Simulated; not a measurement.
# Calculated records

```json
{"subject": "Zn3Br, from a guessed structure to a relaxed one", "lattice_ang": [[-1.8996, 1.8996, 5.8028], [1.8996, -1.8996, 5.8028], [1.8996, 1.8996, -5.8028]], "atoms": [["Br", 1.0, 1.0, 1.0], ["Zn", 0.5, 0.5, 1.0], ["Zn", 0.25, 0.75, 0.5], ["Zn", 0.75, 0.25, 0.5]], "method": "DFT, r2SCAN, plane-wave PAW, files of the set soft_1, scalar-relativistic, no spin, cell and ions relaxed at zero pressure; PAW set soft_1", "program": "unnamed code", "settings": "cutoff 500 eV, 8×8×8 k-mesh, Fermi-Dirac occupations, smearing width 0.05 eV, PAW set soft 1", "cost": "1 run, 58 s in all on 4 threads of AMD EPYC 7B13 (Zen 3), shared host (the runs of this entry)", "notes": "This run has no spin polarisation although its electron count is odd.", "results": {"space_group_relaxed": "I4/mmm", "conventional_cell": "a = 3.799, b = 3.799, c = 11.606 Å; α = 90.0°, β = 90.0°, γ = 90.0°", "volume_per_atom": "20.94 Å³ (guess 20.69)"}}
```

[Logs are printed without paths, hosts, clocks, repeated set-up lines and the standing remarks that a program may print on its own settings, such as how far it seeks lower states.]

[Hosts, paths, dates, database ids (printed as entryN), source tags and the programs' standing remarks are cut or masked in the printed files.]
